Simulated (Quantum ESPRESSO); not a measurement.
# CdF2 (fluorite type): gap and tunnelling decay against the lattice constant, part 2 of 4

Wanted: energy, gap and decay constants of CdF2 (fluorite type) over a range of lattice constants.

Quantum ESPRESSO 7.5; plane-wave DFT, PBE, GBRV ultrasoft pseudopotentials.

So far: Set-up; SCF with pw.x, a = 5.152 Å.

## 3. Complex band structure, a = 5.152 Å

Level of this step: complex band structure by pwcond; plane-wave DFT, PBE, GBRV ultrasoft pseudopotentials (Quantum ESPRESSO).

ikind = 0 solves one period of the crystal for all kz, real and complex, at each energy and k across. ewind and epsproj trim the two-dimensional plane-wave basis; nz1 sets the subslabs.

a0.cbs.in reads:

```
&inputcond
  outdir = './out'
  prefixl = 'a0.scf'
  band_file = 'a0.cbs'
  ikind = 0
  ewind = 4.0
  epsproj = 1e-05
  nz1 = 7
  energy0 = 9.99
  denergy = -0.37
/
3
  0.00000000 0.00000000 1.00000000
  0.50000000 0.00000000 1.00000000
  0.50000000 0.50000000 1.00000000
31
```

Command:

```console
$ OMP_NUM_THREADS=1 mpirun -n 4 pwcond.x -in a0.cbs.in > a0.cbs.out
```

Log:

```text
[banner, memory and clock lines left out]
Program PWCOND v.7.5 starts

          URL

     ./out/a0.scf.save/

     IMPORTANT: XC functional enforced from input :
     Exchange-correlation= PBE
                           (   1   4   3   4   0   0   0)
     Any further DFT definition will be discarded
     Please, verify this is what you really want

     Check: negative core charge=   -0.000002

     negative rho (up, down):  4.397E-02 0.000E+00
     Reading collected, re-writing distributed wavefunctions

===== INPUT FILE containing the left lead =====

     GEOMETRY:

     lattice parameter (alat)  =       6.8843  a.u.
     the volume                =     461.4176 (a.u.)^3
     the cross section         =      47.3936 (a.u.)^2
     l of the unit cell        =       1.4142 (alat)
     number of atoms/cell      =            6
     number of atomic types    =            2

     crystal axes: (cart. coord. in units of alat)
               a(1) = (  1.0000  0.0000  0.0000 )
               a(2) = (  0.0000  1.0000  0.0000 )
               a(3) = (  0.0000  0.0000  1.4142 )

   Cartesian axes

     site n.     atom                  positions (alat units)
          1        Cd     tau(  1)=(  0.0000  0.0000  1.4142  )
          2        F      tau(  2)=(  0.5000  0.0000  0.3536  )
          3        F      tau(  3)=(  0.0000  0.5000  0.3536  )
          4        Cd     tau(  4)=(  0.5000  0.5000  0.7071  )
          5        F      tau(  5)=(  0.5000  0.0000  1.0607  )
          6        F      tau(  6)=(  0.0000  0.5000  1.0607  )

     nr1s                      =           27
     nr2s                      =           27
     nr3s                      =           40
     nr1sx                     =           27
     nr2sx                     =           27
     nr3sx                     =           40
     nr1                       =           32
     nr2                       =           32
     nr3                       =           45
     nr1x                      =           32
     nr2x                      =           32
     nr3x                      =           45

 _______________________________
  Radii of nonlocal spheres:

     type       ibeta     ang. mom.          radius (alat units)
       Cd         1         0                    0.3411
       Cd         2         0                    0.3411
       Cd         3         1                    0.3411
       Cd         4         1                    0.3411
       Cd         5         2                    0.3411
       Cd         6         2                    0.3411
       F          1         0                    0.2051
       F          2         0                    0.2051
       F          3         1                    0.2051
       F          4         1                    0.2051
----- General information -----

----- Complex band structure calculation -----

     nrx                       =           27
     nry                       =           27
     nz1                       =            7

     energy0               =         1.0E+01
     denergy               =        -3.7E-01
     nenergy               =         31
     ecut2d                =         4.0E+01
     ewind                 =         4.0E+00
     epsproj               =         1.0E-05

     number of k_|| points=    3
                       cryst. coord.
        k(    1) = (   0.0000000   0.0000000), wk =   0.3333333
        k(    2) = (   0.5000000   0.0000000), wk =   0.3333333
        k(    3) = (   0.5000000   0.5000000), wk =   0.3333333
----- Information about left lead -----

     nocros                   =           18
     noins                    =           50
     norb                     =           86
     norbf                    =           86
     nrz                      =           40

      iorb      type   ibeta   ang. mom.   m       position (alat)
        1        1       1        0        1   taunew(   1)=(  0.0000  0.0000  0.0000)
        2        1       2        0        1   taunew(   2)=(  0.0000  0.0000  0.0000)
        3        1       3        1        1   taunew(   3)=(  0.0000  0.0000  0.0000)
        4        1       3        1        2   taunew(   4)=(  0.0000  0.0000  0.0000)
        5        1       3        1        3   taunew(   5)=(  0.0000  0.0000  0.0000)
        6        1       4        1        1   taunew(   6)=(  0.0000  0.0000  0.0000)
        7        1       4        1        2   taunew(   7)=(  0.0000  0.0000  0.0000)
        8        1       4        1        3   taunew(   8)=(  0.0000  0.0000  0.0000)
        9        1       5        2        1   taunew(   9)=(  0.0000  0.0000  0.0000)
       10        1       5        2        2   taunew(  10)=(  0.0000  0.0000  0.0000)
       11        1       5        2        3   taunew(  11)=(  0.0000  0.0000  0.0000)
       12        1       5        2        4   taunew(  12)=(  0.0000  0.0000  0.0000)
       13        1       5        2        5   taunew(  13)=(  0.0000  0.0000  0.0000)
       14        1       6        2        1   taunew(  14)=(  0.0000  0.0000  0.0000)
       15        1       6        2        2   taunew(  15)=(  0.0000  0.0000  0.0000)
       16        1       6        2        3   taunew(  16)=(  0.0000  0.0000  0.0000)
       17        1       6        2        4   taunew(  17)=(  0.0000  0.0000  0.0000)
       18        1       6        2        5   taunew(  18)=(  0.0000  0.0000  0.0000)
       19        2       1        0        1   taunew(  19)=(  0.5000  0.0000  0.3536)
       20        2       2        0        1   taunew(  20)=(  0.5000  0.0000  0.3536)
       21        2       3        1        1   taunew(  21)=(  0.5000  0.0000  0.3536)
       22        2       3        1        2   taunew(  22)=(  0.5000  0.0000  0.3536)
       23        2       3        1        3   taunew(  23)=(  0.5000  0.0000  0.3536)
       24        2       4        1        1   taunew(  24)=(  0.5000  0.0000  0.3536)
       25        2       4        1        2   taunew(  25)=(  0.5000  0.0000  0.3536)
       26        2       4        1        3   taunew(  26)=(  0.5000  0.0000  0.3536)
       27        2       1        0        1   taunew(  27)=(  0.0000  0.5000  0.3536)
       28        2       2        0        1   taunew(  28)=(  0.0000  0.5000  0.3536)
       29        2       3        1        1   taunew(  29)=(  0.0000  0.5000  0.3536)
       30        2       3        1        2   taunew(  30)=(  0.0000  0.5000  0.3536)
       31        2       3        1        3   taunew(  31)=(  0.0000  0.5000  0.3536)
       32        2       4        1        1   taunew(  32)=(  0.0000  0.5000  0.3536)
       33        2       4        1        2   taunew(  33)=(  0.0000  0.5000  0.3536)
       34        2       4        1        3   taunew(  34)=(  0.0000  0.5000  0.3536)
       35        1       1        0        1   taunew(  35)=(  0.5000  0.5000  0.7071)
       36        1       2        0        1   taunew(  36)=(  0.5000  0.5000  0.7071)
       37        1       3        1        1   taunew(  37)=(  0.5000  0.5000  0.7071)
       38        1       3        1        2   taunew(  38)=(  0.5000  0.5000  0.7071)
       39        1       3        1        3   taunew(  39)=(  0.5000  0.5000  0.7071)
       40        1       4        1        1   taunew(  40)=(  0.5000  0.5000  0.7071)
       41        1       4        1        2   taunew(  41)=(  0.5000  0.5000  0.7071)
       42        1       4        1        3   taunew(  42)=(  0.5000  0.5000  0.7071)
       43        1       5        2        1   taunew(  43)=(  0.5000  0.5000  0.7071)
       44        1       5        2        2   taunew(  44)=(  0.5000  0.5000  0.7071)
       45        1       5        2        3   taunew(  45)=(  0.5000  0.5000  0.7071)
       46        1       5        2        4   taunew(  46)=(  0.5000  0.5000  0.7071)
       47        1       5        2        5   taunew(  47)=(  0.5000  0.5000  0.7071)
       48        1       6        2        1   taunew(  48)=(  0.5000  0.5000  0.7071)
       49        1       6        2        2   taunew(  49)=(  0.5000  0.5000  0.7071)
       50        1       6        2        3   taunew(  50)=(  0.5000  0.5000  0.7071)
       51        1       6        2        4   taunew(  51)=(  0.5000  0.5000  0.7071)
       52        1       6        2        5   taunew(  52)=(  0.5000  0.5000  0.7071)
       53        2       1        0        1   taunew(  53)=(  0.5000  0.0000  1.0607)
       54        2       2        0        1   taunew(  54)=(  0.5000  0.0000  1.0607)
       55        2       3        1        1   taunew(  55)=(  0.5000  0.0000  1.0607)
       56        2       3        1        2   taunew(  56)=(  0.5000  0.0000  1.0607)
       57        2       3        1        3   taunew(  57)=(  0.5000  0.0000  1.0607)
       58        2       4        1        1   taunew(  58)=(  0.5000  0.0000  1.0607)
       59        2       4        1        2   taunew(  59)=(  0.5000  0.0000  1.0607)
       60        2       4        1        3   taunew(  60)=(  0.5000  0.0000  1.0607)
       61        2       1        0        1   taunew(  61)=(  0.0000  0.5000  1.0607)
       62        2       2        0        1   taunew(  62)=(  0.0000  0.5000  1.0607)
       63        2       3        1        1   taunew(  63)=(  0.0000  0.5000  1.0607)
       64        2       3        1        2   taunew(  64)=(  0.0000  0.5000  1.0607)
       65        2       3        1        3   taunew(  65)=(  0.0000  0.5000  1.0607)
       66        2       4        1        1   taunew(  66)=(  0.0000  0.5000  1.0607)
       67        2       4        1        2   taunew(  67)=(  0.0000  0.5000  1.0607)
       68        2       4        1        3   taunew(  68)=(  0.0000  0.5000  1.0607)
       69        1       1        0        1   taunew(  69)=(  0.0000  0.0000  1.4142)
       70        1       2        0        1   taunew(  70)=(  0.0000  0.0000  1.4142)
       71        1       3        1        1   taunew(  71)=(  0.0000  0.0000  1.4142)
       72        1       3        1        2   taunew(  72)=(  0.0000  0.0000  1.4142)
       73        1       3        1        3   taunew(  73)=(  0.0000  0.0000  1.4142)
       74        1       4        1        1   taunew(  74)=(  0.0000  0.0000  1.4142)
       75        1       4        1        2   taunew(  75)=(  0.0000  0.0000  1.4142)
       76        1       4        1        3   taunew(  76)=(  0.0000  0.0000  1.4142)
       77        1       5        2        1   taunew(  77)=(  0.0000  0.0000  1.4142)
       78        1       5        2        2   taunew(  78)=(  0.0000  0.0000  1.4142)
       79        1       5        2        3   taunew(  79)=(  0.0000  0.0000  1.4142)
       80        1       5        2        4   taunew(  80)=(  0.0000  0.0000  1.4142)
       81        1       5        2        5   taunew(  81)=(  0.0000  0.0000  1.4142)
       82        1       6        2        1   taunew(  82)=(  0.0000  0.0000  1.4142)
       83        1       6        2        2   taunew(  83)=(  0.0000  0.0000  1.4142)
       84        1       6        2        3   taunew(  84)=(  0.0000  0.0000  1.4142)
       85        1       6        2        4   taunew(  85)=(  0.0000  0.0000  1.4142)
       86        1       6        2        5   taunew(  86)=(  0.0000  0.0000  1.4142)
 ngper, shell number =          145          23
 ngper, n2d =          145         120
---  E-Ef =    9.9900000  k =    0.0000000   0.0000000
---  ie =          1  ik =          1
 Nchannels of the left tip =            0
 Right moving states:
   k1(2pi/a)   k2(2pi/a)   E-Ef (eV)
 Left moving states:
   k1(2pi/a)   k2(2pi/a)   E-Ef (eV)

---  E-Ef =    9.6200000  k =    0.0000000   0.0000000
---  ie =          2  ik =          1
 Nchannels of the left tip =            0
 Right moving states:
   k1(2pi/a)   k2(2pi/a)   E-Ef (eV)
 Left moving states:
   k1(2pi/a)   k2(2pi/a)   E-Ef (eV)
[... further energies and points left out ...]
---  E-Ef =   -0.7400000  k =    0.5000000   0.5000000
---  ie =         30  ik =          3
 Nchannels of the left tip =            2
 Right moving states:
   k1(2pi/a)   k2(2pi/a)   E-Ef (eV)
  -0.2759766   0.0000000  -0.7400000
  -0.2759766   0.0000000  -0.7400000
 Left moving states:
   k1(2pi/a)   k2(2pi/a)   E-Ef (eV)
   0.2759765   0.0000000  -0.7400000
   0.2759765   0.0000000  -0.7400000

---  E-Ef =   -1.1100000  k =    0.5000000   0.5000000
---  ie =         31  ik =          3
 Nchannels of the left tip =            2
 Right moving states:
   k1(2pi/a)   k2(2pi/a)   E-Ef (eV)
  -0.3594725   0.0000000  -1.1100000
  -0.3594725   0.0000000  -1.1100000
 Left moving states:
   k1(2pi/a)   k2(2pi/a)   E-Ef (eV)
   0.3594724   0.0000000  -1.1100000
   0.3594724   0.0000000  -1.1100000

Note: The following floating-point exceptions are signalling: IEEE_UNDERFLOW_FLAG IEEE_DENORMAL
Note: The following floating-point exceptions are signalling: IEEE_UNDERFLOW_FLAG IEEE_DENORMAL
Note: The following floating-point exceptions are signalling: IEEE_UNDERFLOW_FLAG IEEE_DENORMAL
Note: The following floating-point exceptions are signalling: IEEE_UNDERFLOW_FLAG IEEE_DENORMAL
```

Run time: 42 s. Hardware: 4 MPI ranks of Intel Xeon 6975P-C (Granite Rapids), shared host; peak memory 0.3 GiB.

This step gave:

| Property | Result |
| --- | --- |
| peak of the smallest κ at the zone centre | 0.359 Å⁻¹ |
| energy of the peak at the zone centre | 1.11 eV |
| peak of the smallest κ at (1/2, 0) | 0.675 Å⁻¹ |

K across = (0, 0) in the cell's reciprocal vectors; values within 0.0025 1/Å of each other count once, columns are sorted by size at each energy, a dash where no further value was kept. The Im kz of the slowest decaying states by energy, zero at the highest filled level of the SCF mesh:

```csv
energy (eV),decay 1 (Å⁻¹),decay 2 (Å⁻¹),decay 3 (Å⁻¹)
-1.11,0.184,0.32,0.425
-0.74,0.26,0.388,1.13
0.00,0.31,0.333,0.351
0.37,0.35,0.474,0.621
1.11,0.359,0.607,0.875
1.48,0.352,0.653,0.952
2.22,0.314,0.72,1.06
2.59,0.279,0.746,1.10
2.96,0.228,0.767,1.12
3.70,0.8,1.10,1.11
4.07,0.812,1.09,1.10
4.81,0.828,1.07,1.09
5.18,0.833,1.07,1.08
5.92,0.836,1.06,1.07
6.29,0.835,1.05,1.06
6.66,0.831,1.05,1.06
7.40,0.819,1.04,1.32
7.77,0.81,1.03,1.32
8.51,0.785,1.00,1.02
8.88,0.769,0.984,1.01
9.62,0.165,0.49,0.731
9.99,0.243,0.707,0.992
```

K across = (1/2, 0) in the cell's reciprocal vectors; values within 0.0025 1/Å of each other count once, columns are sorted by size at each energy, a dash where no further value was kept. The Im kz of the slowest decaying states by energy, zero at the highest filled level of the SCF mesh:

```csv
energy (eV),decay 1 (Å⁻¹),decay 2 (Å⁻¹),decay 3 (Å⁻¹)
-1.11,0.249,0.252,0.465
-0.74,0.239,0.49,-
0.00,0.41,0.547,-
0.37,0.575,0.604,-
1.11,0.62,0.831,-
1.48,0.637,0.914,1.07
2.22,0.661,1.04,-
2.59,0.669,1.09,1.10
2.96,0.673,1.11,-
3.70,0.674,1.12,-
4.07,0.669,1.11,1.13
4.81,0.649,1.08,1.14
5.18,0.632,1.06,1.14
5.92,0.578,1.02,1.14
6.29,0.537,0.998,1.14
6.66,0.48,0.978,1.14
7.40,0.258,0.947,1.14
7.77,0.938,1.13,1.31
8.51,0.185,0.943,1.12
8.88,0.207,0.956,1.11
9.62,0.999,1.09,1.19
9.99,1.02,1.08,1.16
```

K across = (1/2, 1/2) in the cell's reciprocal vectors; values within 0.0025 1/Å of each other count once, columns are sorted by size at each energy, a dash where no further value was kept. Im kz of the slowest decaying states against energy, zero at the highest filled level of the SCF mesh:

```csv
energy (eV),decay 1 (Å⁻¹),decay 2 (Å⁻¹),decay 3 (Å⁻¹)
-1.11,0.416,0.93,-
-0.74,0.289,1.11,1.64
-0.37,0.383,1.14,1.64
0.00,0.129,1.16,1.63
0.37,0.265,0.61,1.19
0.74,0.343,0.785,1.21
1.11,0.399,0.901,1.22
1.48,0.442,0.988,1.24
1.85,0.476,1.06,1.25
2.22,0.504,1.12,1.27
2.59,0.527,1.17,1.20
2.96,0.545,1.15,1.21
3.33,0.559,1.11,1.25
3.70,0.57,1.09,1.28
4.07,0.578,1.06,1.31
4.44,0.583,1.04,1.34
4.81,0.585,1.02,1.36
5.18,0.585,1,1.38
5.55,0.581,0.978,1.40
5.92,0.576,0.955,1.42
6.29,0.567,0.93,1.40
6.66,0.556,0.902,1.35
7.03,0.542,0.87,1.30
7.40,0.524,0.832,1.25
7.77,0.502,0.786,1.21
8.14,0.477,0.725,1.16
8.51,0.446,0.637,1.11
8.88,0.408,0.47,1.06
9.25,0.205,0.218,0.363
9.62,0.305,0.543,0.546
9.99,0.225,0.631,0.928
```

## 4. Ground state, a = 5.317 Å

a1.scf.in reads:

```
&control
  prefix = 'a1.scf'
  outdir = './out'
  pseudo_dir = './pseudo'
  calculation = 'scf'
  tprnfor = .true.
/
&system
  ibrav = 0
  nat = 6
  ntyp = 2
  ecutwfc = 40
  ecutrho = 200
  occupations = 'fixed'
  nbnd = 30
/
&electrons
  conv_thr = 1e-09
  mixing_beta = 0.6
  electron_maxstep = 120
/
ATOMIC_SPECIES
  Cd  112.4140  cd_pbe_v1.uspp.F.UPF
  F   18.9984  f_pbe_v1.4.uspp.F.UPF
CELL_PARAMETERS angstrom
  3.75968675556887 0.00000000000000 0.00000000000000
  0.00000000000000 3.75968675556887 0.00000000000000
  0.00000000000000 0.00000000000000 5.31700000000000
ATOMIC_POSITIONS crystal
  Cd  0.000000000000 0.000000000000 0.000000000000
  F   0.500000000000 0.000000000000 0.250000000000
  F   0.000000000000 0.500000000000 0.250000000000
  Cd  0.500000000000 0.500000000000 0.500000000000
  F   0.500000000000 0.000000000000 0.750000000000
  F   0.000000000000 0.500000000000 0.750000000000
K_POINTS automatic
  6 6 6 0 0 0
```

Command:

```console
$ OMP_NUM_THREADS=1 mpirun -n 4 pw.x -nk 4 -in a1.scf.in > a1.scf.out
```

Log:

```text
[banner, memory and clock lines left out]
Program PWSCF v.7.5 starts
[...]
Message from routine setup:
[...]
number of electrons       =        52.00
     number of Kohn-Sham states=           30
     kinetic-energy cutoff     =      40.0000  Ry
     charge density cutoff     =     200.0000  Ry
[...]
number of k points=    40
[...]
Dense  grid:    24189 G-vectors     FFT dimensions: (  32,  32,  45)
[...]
negative rho (up, down):  4.341E-02 0.000E+00
     Starting wfcs are   34 randomized atomic wfcs
[...]
negative rho (up, down):  4.333E-02 0.000E+00
[...]
estimated scf accuracy    <       0.22132181 Ry
[...]
negative rho (up, down):  4.370E-02 0.000E+00
[...]
estimated scf accuracy    <       0.11495770 Ry
[...]
negative rho (up, down):  4.380E-02 0.000E+00
[...]
estimated scf accuracy    <       0.00314726 Ry
[...]
negative rho (up, down):  4.382E-02 0.000E+00
[...]
estimated scf accuracy    <       0.00015835 Ry
[...]
negative rho (up, down):  4.388E-02 0.000E+00
[...]
estimated scf accuracy    <       0.00001279 Ry
[...]
negative rho (up, down):  4.388E-02 0.000E+00
[...]
estimated scf accuracy    <       0.00000459 Ry
[...]
negative rho (up, down):  4.388E-02 0.000E+00
[...]
estimated scf accuracy    <          5.4E-09 Ry
[...]
negative rho (up, down):  4.388E-02 0.000E+00
[...]
estimated scf accuracy    <          1.2E-09 Ry
[...]
negative rho (up, down):  4.388E-02 0.000E+00
[...]
highest occupied, lowest unoccupied level (ev):     5.3461    8.5456
!    total energy              =    -424.22442298 Ry
     estimated scf accuracy    <          7.6E-11 Ry
[...]
one-electron contribution =    -114.26646068 Ry
     hartree contribution      =     102.44088460 Ry
     xc contribution           =    -116.65259567 Ry
     ewald contribution        =    -295.74625123 Ry
     convergence has been achieved in   9 iterations
     negative rho (up, down):  4.388E-02 0.000E+00
[...]
Total force =     0.000002     Total SCF correction =     0.000004
[...]
```

The job ended after 8.1 s (4 MPI ranks; peak memory 0.38 GiB; 32 s of CPU time).

This step gave:

```
free energy                          : -5771.8673 eV
valence top, on the run's zero       : 5.346 eV
conduction bottom, on the run's zero : 8.546 eV
gap by band count                    : 3.199 eV
```

[end of part 2 of 4]

[Logs are printed without paths, hosts, clocks, repeated set-up lines and the standing remarks that a program may print on its own settings, such as how far it seeks lower states.]

[Hosts, paths, dates, database ids (printed as entryN), source tags and the programs' standing remarks are cut or masked in the printed files.]

[Maps of the electrostatic potential energy from the unnamed code leave out the sawtooth potential of an applied field or a dipole correction, so their vacuum need not be flat; planar profiles and work functions include it.]
